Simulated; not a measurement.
# InCl3 monolayer in a perpendicular field, part 2 of 4

Wanted: the out-of-plane response of the InCl3 monolayer. A positive field points along +c.

Plane-wave DFT, PBE-D4, built-in PAW (the session's first sound run).

So far. Step 2 (Relaxation): The lattice constant a goes from 6.052 to 6.459 Å.

### Step 3. Atoms held, field 0

A sawtooth potential applies the field, turning back in the middle of the vacuum. With the dipole correction the typed value is the field outside the slab. The induced dipole is small, so the SCF threshold is tight.

The cell differs from the one that the last finished run ended in (c 36.559 → 20.914 Å).

The input, input.yaml:

```yaml
crystal:
  lattice:
    - [6.4585852738, 0.0, 0.0]
    - [-3.2292926369, 5.5932989197, 0.0]
    - [0.0, 0.0, 20.9136848126]
  atoms:
    - { symbol: Cl, position: [0.6471219803, 0.0, 0.4303402332] }
    - { symbol: Cl, position: [0.0, 0.6471219803, 0.4303402332] }
    - { symbol: Cl, position: [0.3528780197, 0.3528780197, 0.4303402332] }
    - { symbol: In, position: [0.3333333333, 0.6666666667, 0.5] }
    - { symbol: In, position: [0.6666666667, 0.3333333333, 0.5] }
    - { symbol: Cl, position: [0.3528780197, 0.0, 0.5696597668] }
    - { symbol: Cl, position: [0.0, 0.3528780197, 0.5696597668] }
    - { symbol: Cl, position: [0.6471219803, 0.6471219803, 0.5696597668] }
kpoints:
  mp_grid: { grid: [12, 12, 1] }
  band_path:
    path: [[0, 0, 0], [0.5, 0, 0], [0.33333333, 0.33333333, 0], [0, 0, 0]]
    npoints: 16
hamiltonian:
  xc: pbe
  dispersion: d4
scf:
  occupations: { method: fermi_dirac, width: 0.02585 }
  convergence: { dr2_threshold: 1.0e-10 }
efield:
  axis: 3
  dipole_correction: true
  ramp_position: 0.97
  ramp_width: 0.06
  amplitude: 0
output:
  dos: { projected: true, e_range: [-6, 5] }
  bader: true
  write_potential: true
  write_density: true
  volumetric_format: npy
  elf: true
```

Started as:

```console
dft run input.yaml --threads 4 --pin off --max-ram 6144MiB --backend cpu --events-out ev --progress --plain --runs-dir out
```

Numbers of over 12 decimals in the logs are rounded to 6 here.

Output:

```text
[...]
Crystal: 8 atoms, lattice volume = 755.503 Å³
Basis set: ecut = 420 eV, 14805 PW (Γ)
Bands: 42, of which v1, the nominal top of the filled ones, is band 34 counted from 1 (33 counted from 0)
Symmetry: 6 space group operations
k-points: 19 of 144 (time reversal used)
[...]
SCF iter   1: F=—  HF=-17682.838360 eV  |F-HF|=—  |Δ(HF+E_count)|=         —  Δρ=4.44e-4  dr2=8.96e-4  ethr=1.77e-3  p=0.000 e·Å  D=2.52e-15 V/Å  ΔV_dip=-0.00 eV  dr2_dipole=2.13e-9  V_vac-E_F(+/−)=6.14/6.14 eV  ⟨swp⟩=9.3  Hψ=4013  notcnv=0  defer=7
efield: sawtooth ramp at fractional position 0.9700 (set: `efield.ramp_position`, or a place that a band, a saddle search or an elastic batch's reference lends), width 0.0600; the density the first Hamiltonian is built on has a dipole p = 0.000 e·Å; the dipole correction subtracts the counter field D = 2.52e-15 V/Å, which shifts the + side's vacuum level by -0.00 eV against the − side's; the planar-averaged density in the ramp window peaks in size at 2.0e-6 e/Å³
[...]
SCF iter   2: F=—  HF=-17682.841702 eV  |F-HF|=—  |Δ(HF+E_count)|=   3.34e-3  Δρ=2.57e-4  dr2=5.58e-4  ethr=1.32e-6  p=-0.000 e·Å  D=-1.04e-5 V/Å  ΔV_dip=0.00 eV  dr2_dipole=2.82e-9  V_vac-E_F(+/−)=6.17/6.17 eV  ⟨swp⟩=3.0  Hψ=2314  notcnv=0  defer=57
[...]
SCF iter  10: F=-17682.841866 eV  HF=-17682.841866 eV  |F-HF|=3.64e-12  |Δ(HF+E_count)|=  2.36e-10  Δρ=1.21e-8  dr2=1.49e-12  ethr=1.00e-12  p=0.000 e·Å  D=3.23e-8 V/Å  ΔV_dip=-0.00 eV  dr2_dipole=3.91e-14  V_vac-E_F(+/−)=6.18/6.18 eV  ⟨swp⟩=18.2  Hψ=2845  notcnv=0
SCF 1 converged in 10 iterations: F = -17682.841866 eV  dr2 = 1.49e-12
[...]
NSCF: frozen V_eff on 49 k-points
efield: sawtooth ramp at fractional position 0.9700 (kept from the solve that this one continues, or follows in the run), width 0.0600; the density the first Hamiltonian is built on has a dipole p = 0.000 e·Å; the dipole correction subtracts the counter field D = 3.23e-8 V/Å, which shifts the + side's vacuum level by -0.00 eV against the − side's; the planar-averaged density in the ramp window peaks in size at 7.7e-8 e/Å³
[...]
SCF converged after 10 iterations
Free energy (F): -17682.841866 eV
[...]
Internal energy: -17682.841866 eV  (E = F + TS)
E sigma→0 (E₀):  -17682.841866 eV
Fermi energy:    -3.357633 eV
Dipole field:    D = -0.000000 V/Å  (p = -0.000000 e·Å, saw-weighted, corrected)
Work function:   Φ+ = 6.1849 eV   Φ− = 6.1849 eV
Levels:          The Fermi level and band energies are counted from a zero that moves with the ramp; work functions are not
[...]
--- Band table (eV; the first three rows and the last of 19) ---
  k-point 0: bands = [... 30 lower, -5.4541, -5.4541, -5.3485, -5.3485, -1.4731, -1.0173, 1.2663, 2.4401, ... 4 higher]
  k-point 1: bands = [... 30 lower, -5.5193, -5.4839, -5.3568, -5.3433, -1.4318, -1.0207, 1.3363, 2.4019, ... 4 higher]
  k-point 2: bands = [... 30 lower, -5.6313, -5.5353, -5.3803, -5.3559, -1.3285, -1.0325, 1.5244, 2.3075, ... 4 higher]
  k-point 18: bands = [... 30 lower, -5.6677, -5.4477, -5.3485, -5.3485, -1.1198, -1.1198, 1.8422, 1.8422, ... 4 higher]
--- Bader charges: 8 sites ---
  site symbol  charge [e]  shift [e]
     0     Cl     -0.5398     0.0010
     1     Cl     -0.5398     0.0010
     2     Cl     -0.5398     0.0010
     3     In      1.6193     0.0029
     4     In      1.6193     0.0029
     5     Cl     -0.5398     0.0010
     6     Cl     -0.5398     0.0010
     7     Cl     -0.5398     0.0010
  estimated error of the sums over rays = 5.2e-4 e
```

It took 23 s on 4 threads of Intel Xeon 6975P-C (Granite Rapids), shared host; peak memory 1.8 GiB; 92 s of CPU time.

In the SCF lines HF is the Harris–Foulkes energy and dr2 the Hartree energy of the density residual, in eV; the loop may stop once dr2 is under the threshold and the program's other checks hold. Hψ counts applications of the Hamiltonian.

This step gave:

```
gap on the k-mesh                  : 3.857 eV
dipole along the normal            : -4.36e-7 e·Å
gap along the path                 : 3.856 eV
smallest direct gap along the path : 3.875 eV
ionisation energy, upper face      : 8.156 eV
electron affinity, upper face      : 4.300 eV
gap, the smaller of path and mesh  : 3.856 eV
```

Running mean over a fixed 2.8 Å (it still follows the layers) of the planar mean; the ramp of the sawtooth is left out. Electron's electrostatic potential energy less the Fermi level against z:

```
z (Å)  electron's electrostatic potential energy less the Fermi level (eV)
  3.0                                                                 6.18
  3.5                                                                 6.18
  4.0                                                                 6.18
  4.5                                                                 6.18
  5.0                                                                 6.18
  5.5                                                                 6.18
  6.0                                                                 6.17
  6.5                                                                 6.09
  7.0                                                                 5.67
  7.5                                                                 4.22
  8.0                                                                 2.28
  8.5                                                                0.703
  9.0                                                               -0.960
  9.5                                                                -2.55
 10.0                                                                -3.23
 10.5                                                                -3.27
 11.0                                                                -3.20
 11.5                                                                -2.32
 12.0                                                               -0.658
 12.5                                                                0.963
 13.0                                                                 2.60
 13.5                                                                 4.54
 14.0                                                                 5.80
 14.5                                                                 6.12
 15.0                                                                 6.17
 15.5                                                                 6.18
 16.0                                                                 6.18
 16.5                                                                 6.18
 17.0                                                                 6.18
 17.5                                                                 6.18
 18.0                                                                 6.18
```

The density of states has structure finer than the step of the table below, so its rows give means over 0.5 eV, whole bins alone (the curve runs from -6 to 3.87 eV). Peaks (eV: height): -3.88: 29.6, -2.58: 28.3, -2.47: 55.9, -2.36: 28.3, -2.25: 33.1, -2.09: 46.7, -2.00: 42.2.

Table of density of states by energy, zero at the Fermi level of the run, which the smearing sets inside the gap; means over each step:

energy (eV), density of states (states/eV a cell) and a bar:
```
     -5.5        0.0 
     -5.0        0.1 
     -4.5        8.4 ############
     -4.0        7.7 ###########
     -3.5        5.0 #######
     -3.0        7.6 ###########
     -2.5       21.5 ##############################
     -2.0       13.9 ###################
     -1.5        0.0 
     -1.0        0.0 
     -0.5        0.0 
      0.0        0.0 
      0.5        0.0 
      1.0        0.0 
      1.5        0.0 
      2.0        3.7 #####
      2.5        3.7 #####
      3.0        0.0
```

Projected DOS per atom over height of the atomic layer and energy from the Fermi level. Layers: Cl3 In2 Cl3 from below.

Ten even steps from '_' (0.00 states/eV) to '@' (3.94 states/eV), each cell a mean:
```
______
______
______
..++..
______
______
______
______
______
______
______
______
______
@@__@@
##__##
::__::
::__::
::..::
::..::
______
______
......
```
Columns: height of the atomic layer (Å) from 9 to 11.9; rows upwards: energy from the Fermi level (eV) from -5.96 to 3.85.

Electronic bands along the path, in eV, zero at the Fermi level of the run, which the smearing sets inside the gap:

| point | band 31 | band 32 | band 33 | band 34 | band 35 | band 36 | band 37 | band 38 |
| --- | --- | --- | --- | --- | --- | --- | --- | --- |
| Γ | -2.10 | -2.10 | -1.99 | -1.99 | 1.88 | 2.34 | 4.62 | 5.80 |
| halfway | -2.22 | -2.16 | -2.06 | -2.03 | 2.14 | 2.31 | 5.13 | 5.59 |
| M | -2.23 | -2.21 | -2.12 | -2.00 | 2.16 | 2.38 | 5.29 | 5.61 |
| halfway | -2.27 | -2.10 | -2.09 | -1.98 | 2.19 | 2.33 | 5.27 | 5.31 |
| K | -2.31 | -2.09 | -1.99 | -1.99 | 2.24 | 2.24 | 5.20 | 5.20 |
| halfway | -2.25 | -2.15 | -2.10 | -1.98 | 2.19 | 2.29 | 5.15 | 5.63 |
| Γ | -2.10 | -2.10 | -1.99 | -1.99 | 1.88 | 2.34 | 4.62 | 5.80 |

Electrostatic potential energy in the ca plane at fractional y = 0.333, with atoms of Cl and In within 0.2 Å of it. With pseudopotentials it is smooth inside the atoms' cores, unlike the true potential.

Ten even steps from '0' (-43 eV) to '9' (3 eV), each cell a mean:
```
99999999999999999999999998300059999999999999
99999999999999999999999888621379999999999999
99999999999999999999988767777899999999999999
99999999999999999999985213688999999999999999
99999999999999999999872000378999999999999999
99999999999999999999861000268999999999999999
99999999999999999999873000378999999999999999
99999999999999999999886323689999999999999999
99999999999999999997677777899999999999999999
99999999999999999962026889999999999999999999
99999999999999999840004899999999999999999999
99999999999999999840004899999999999999999999
99999999999999999973137999999999999999999999
99999999999999999998789999999999999999999999
99999999999999999999999999877799999999999999
99999999999999999999999999620279999999999999
99999999999999999999999998300049999999999999
```
Columns run along c (16.0 Å, from fractional 0.08 to 0.85 of the cell; values clipped at the 3rd and 97th percentile), rows up along a (6.5 Å). Atoms in or near the plane, at fractional coordinates: Cl at (0.43, 0.35), In at (0.50, 0.67), Cl at (0.57, 0.00).

Valence density in the ca plane at fractional y = 0.333, with atoms of Cl and In within 0.2 Å of it. It is the smooth field of the valence electrons, not physical close to the nuclei.

Ten steps, logarithmic in the rise over the least value, from '0' (0 e/Å³) to '9' (12 e/Å³), each cell a mean:
```
00000000000000000000000013554542000000000000
00000000000000000000000112455531000000000000
00000000000000000000011223333321000000000000
00000000000000000000113565322100000000000000
00000000000000000000125897521000000000000000
00000000000000000000136998521000000000000000
00000000000000000000125787421000000000000000
00000000000000000011223554211000000000000000
00000000000000000123443222110000000000000000
00000000000000000245554211000000000000000000
00000000000000001255455310000000000000000000
00000000000000001255455310000000000000000000
00000000000000000235554210000000000000000000
00000000000000000123332100111100000000000000
00000000000000000001111001234321000000000000
00000000000000000000000012455542000000000000
00000000000000000000000013554552000000000000
```
Columns run along c (16.0 Å, from fractional 0.08 to 0.85 of the cell), rows up along a (6.5 Å). Atoms in or near the plane, at fractional coordinates: Cl at (0.43, 0.35), In at (0.50, 0.67), Cl at (0.57, 0.00).

ELF in the ca plane at fractional y = 0.333, with atoms of Cl and In within 0.2 Å of it. It is the smooth field of the valence electrons, not physical close to the nuclei.

Values, 9 rows by 16 columns, each cell a mean:
```
0.00 0.00 0.00 0.00 0.00 0.00 0.01 0.03 0.10 0.70 0.74 0.72 0.15 0.01 0.00 0.00
0.00 0.00 0.00 0.00 0.00 0.00 0.01 0.07 0.16 0.33 0.64 0.37 0.04 0.00 0.00 0.00
0.00 0.00 0.00 0.00 0.00 0.00 0.01 0.10 0.11 0.14 0.10 0.02 0.00 0.00 0.00 0.00
0.00 0.00 0.00 0.00 0.00 0.01 0.09 0.19 0.14 0.16 0.06 0.01 0.00 0.00 0.00 0.00
0.00 0.00 0.00 0.00 0.00 0.14 0.61 0.75 0.34 0.12 0.05 0.01 0.00 0.00 0.00 0.00
0.00 0.00 0.00 0.00 0.01 0.28 0.82 0.64 0.63 0.05 0.02 0.01 0.00 0.00 0.00 0.00
0.00 0.00 0.00 0.00 0.01 0.22 0.77 0.81 0.58 0.06 0.10 0.03 0.00 0.00 0.00 0.00
0.00 0.00 0.00 0.00 0.00 0.05 0.36 0.57 0.21 0.46 0.72 0.41 0.05 0.00 0.00 0.00
0.00 0.00 0.00 0.00 0.00 0.00 0.01 0.03 0.10 0.75 0.73 0.73 0.15 0.01 0.00 0.00
```
Columns run along c (16.0 Å, from fractional 0.08 to 0.85 of the cell), rows up along a (6.5 Å). Atoms in or near the plane, at fractional coordinates: Cl at (0.43, 0.35), In at (0.50, 0.67), Cl at (0.57, 0.00).

The gap is 3.86 eV, with the valence edge 8.16 eV and the conduction edge 4.30 eV under the upper vacuum level.

### Step 4. Single point, field 0.03 V/Å

Changes to input.yaml since step 3:

```diff
@@ -30,6 +30,4 @@
   ramp_width: 0.06
-  amplitude: 0
+  amplitude: 0.03
 output:
-  dos: { projected: true, e_range: [-6, 5] }
-  bader: true
   write_potential: true
@@ -37,2 +35 @@
   volumetric_format: npy
-  elf: true
```

Output:

```text
[...]
Crystal: 8 atoms, lattice volume = 755.503 Å³
Basis set: ecut = 420 eV, 14805 PW (Γ)
Bands: 42, of which v1, the nominal top of the filled ones, is band 34 counted from 1 (33 counted from 0)
Symmetry: 6 space group operations
k-points: 19 of 144 (time reversal used)
[...]
k-point 0: bands = [... 30 lower, -5.4548, -5.4548, -5.3478, -5.3478, -1.4732, -1.0173, 1.2661, 2.3988, ... 4 higher]
  k-point 1: bands = [... 30 lower, -5.5198, -5.4844, -5.3565, -5.3428, -1.4319, -1.0208, 1.3361, 2.3762, ... 4 higher]
  k-point 2: bands = [... 30 lower, -5.6311, -5.5356, -5.3805, -5.3553, -1.3286, -1.0325, 1.5241, 2.2986, ... 4 higher]
  k-point 18: bands = [... 30 lower, -5.6677, -5.4477, -5.3484, -5.3484, -1.1198, -1.1198, 1.8420, 1.8420, ... 4 higher]
[key lines of the parts left out:]
SCF converged after 11 iterations
Free energy (F): -17682.842227 eV
Fermi energy:    -3.357536 eV
Dipole field:    D = 0.005766 V/Å  (p = 0.024076 e·Å, saw-weighted, corrected)
```

Elapsed: 15 s, on 4 threads; peak memory 1.6 GiB.

The dipole is 0.0241 e·Å, and the gap 3.855 eV.

### Step 5. Atoms held, field -0.03 V/Å

Changes to input.yaml since step 4:

```diff
@@ -30,3 +30,3 @@
   ramp_width: 0.06
-  amplitude: 0.03
+  amplitude: -0.03
 output:
```

Output:

```text
[...]
Crystal: 8 atoms, lattice volume = 755.503 Å³
Basis set: ecut = 420 eV, 14805 PW (Γ)
Bands: 42, of which v1, the nominal top of the filled ones, is band 34 counted from 1 (33 counted from 0)
Symmetry: 6 space group operations
k-points: 19 of 144 (time reversal used)
[...]
k-point 0: bands = [... 30 lower, -5.4548, -5.4548, -5.3478, -5.3478, -1.4732, -1.0173, 1.2661, 2.3988, ... 4 higher]
  k-point 1: bands = [... 30 lower, -5.5198, -5.4844, -5.3565, -5.3428, -1.4319, -1.0208, 1.3361, 2.3762, ... 4 higher]
  k-point 2: bands = [... 30 lower, -5.6311, -5.5356, -5.3805, -5.3553, -1.3286, -1.0325, 1.5241, 2.2986, ... 4 higher]
  k-point 18: bands = [... 30 lower, -5.6677, -5.4477, -5.3484, -5.3484, -1.1198, -1.1198, 1.8420, 1.8420, ... 4 higher]
[key lines of the parts left out:]
SCF converged after 11 iterations
Free energy (F): -17682.842227 eV
Fermi energy:    -3.357536 eV
Dipole field:    D = -0.005766 V/Å  (p = -0.024076 e·Å, saw-weighted, corrected)
```

Run time: 15 s. Hardware: 4 threads; peak memory 1.6 GiB.

The dipole is -0.0241 e·Å, and the gap 3.855 eV.

### Step 6. Single point, field 0.15 V/Å

Changes to input.yaml since step 5:

```diff
@@ -30,3 +30,3 @@
   ramp_width: 0.06
-  amplitude: -0.03
+  amplitude: 0.15
 output:
```

Output:

```text
[...]
Crystal: 8 atoms, lattice volume = 755.503 Å³
Basis set: ecut = 420 eV, 14805 PW (Γ)
Bands: 42, of which v1, the nominal top of the filled ones, is band 34 counted from 1 (33 counted from 0)
Symmetry: 6 space group operations
k-points: 19 of 144 (time reversal used)
[...]
k-point 0: bands = [... 30 lower, -5.4694, -5.4694, -5.3345, -5.3345, -1.4746, -1.0181, 1.2606, 2.0468, ... 4 higher]
  k-point 1: bands = [... 30 lower, -5.5292, -5.4954, -5.3493, -5.3312, -1.4333, -1.0215, 1.3300, 2.0640, ... 4 higher]
  k-point 2: bands = [... 30 lower, -5.6269, -5.5423, -5.3819, -5.3432, -1.3298, -1.0333, 1.5158, 2.1014, ... 4 higher]
  k-point 18: bands = [... 30 lower, -5.6671, -5.4470, -5.3446, -5.3446, -1.1206, -1.1206, 1.8378, 1.8378, ... 4 higher]
[key lines of the parts left out:]
SCF converged after 11 iterations
Free energy (F): -17682.850895 eV
Fermi energy:    -3.355289 eV
Dipole field:    D = 0.028834 V/Å  (p = 0.120386 e·Å, saw-weighted, corrected)
```

It took 15 s on 4 threads; peak memory 1.6 GiB.

The dipole is 0.120 e·Å, and the gap 3.847 eV.

### Step 7. Single point, field 0.25 V/Å

Changes to input.yaml since step 6:

```diff
@@ -30,3 +30,3 @@
   ramp_width: 0.06
-  amplitude: 0.15
+  amplitude: 0.25
 output:
```

Output:

```text
[...]
Crystal: 8 atoms, lattice volume = 755.503 Å³
Basis set: ecut = 420 eV, 14805 PW (Γ)
Bands: 42, of which v1, the nominal top of the filled ones, is band 34 counted from 1 (33 counted from 0)
Symmetry: 6 space group operations
k-points: 19 of 144 (time reversal used)
[...]
k-point 0: bands = [... 30 lower, -5.4906, -5.4906, -5.3154, -5.3154, -1.4772, -1.0196, 1.2449, 1.6856, ... 4 higher]
  k-point 1: bands = [... 30 lower, -5.5443, -5.5131, -5.3364, -5.3142, -1.4358, -1.0230, 1.3116, 1.7151, ... 4 higher]
  k-point 2: bands = [... 30 lower, -5.6216, -5.5537, -5.3796, -5.3268, -1.3322, -1.0347, 1.4874, 1.8019, ... 4 higher]
  k-point 18: bands = [... 30 lower, -5.6660, -5.4458, -5.3380, -5.3380, -1.1221, -1.1221, 1.8295, 1.8295, ... 4 higher]
[key lines of the parts left out:]
SCF converged after 11 iterations
Free energy (F): -17682.866947 eV
Fermi energy:    -3.351468 eV
Dipole field:    D = 0.048063 V/Å  (p = 0.200670 e·Å, saw-weighted, corrected)
```

It took 15 s on 4 threads; peak memory 1.6 GiB; 59 s of CPU time.

The dipole is 0.201 e·Å, and the gap 3.832 eV.

### Step 8. Atoms held, field -0.25 V/Å

Changes to input.yaml since step 7:

```diff
@@ -30,4 +30,6 @@
   ramp_width: 0.06
-  amplitude: 0.25
+  amplitude: -0.25
 output:
+  dos: { projected: true, e_range: [-6, 5] }
+  bader: true
   write_potential: true
@@ -35 +37,2 @@
   volumetric_format: npy
+  elf: true
```

Output:

```text
[...]
Crystal: 8 atoms, lattice volume = 755.503 Å³
Basis set: ecut = 420 eV, 14805 PW (Γ)
Bands: 42, of which v1, the nominal top of the filled ones, is band 34 counted from 1 (33 counted from 0)
Symmetry: 6 space group operations
k-points: 19 of 144 (time reversal used)
[...]
--- Bader charges: 8 sites ---
  site symbol  charge [e]  shift [e]
     0     Cl     -0.5300     0.0010
     1     Cl     -0.5300     0.0010
     2     Cl     -0.5300     0.0010
     3     In      1.6191     0.0029
     4     In      1.6192     0.0029
     5     Cl     -0.5495     0.0010
     6     Cl     -0.5495     0.0010
     7     Cl     -0.5495     0.0010
  estimated error of the sums over rays = 5.2e-4 e
[key lines of the parts left out:]
SCF converged after 11 iterations
Free energy (F): -17682.866947 eV
Fermi energy:    -3.351468 eV
Dipole field:    D = -0.048063 V/Å  (p = -0.200670 e·Å, saw-weighted, corrected)
```

Run time: 25 s. Hardware: 4 threads; peak memory 1.8 GiB.

The dipole is -0.201 e·Å, and the gap 3.832 eV.

(Continued in part 3 of 4.)

[Logs are printed without paths, hosts, clocks, repeated set-up lines and the standing remarks that a program may print on its own settings, such as how far it seeks lower states.]

[Hosts, paths, dates, database ids (printed as entryN), source tags and the programs' standing remarks are cut or masked in the printed files.]

[Maps of the electrostatic potential energy from the program leave out the sawtooth potential of an applied field or a dipole correction, so their vacuum need not be flat; planar profiles and work functions include it.]

[The density of states shown here was stored with 400 of the rows of the run's finer table, so its peaks can read low, often by over a quarter, or be missed, and its means over a window can be off by a tenth or more.]
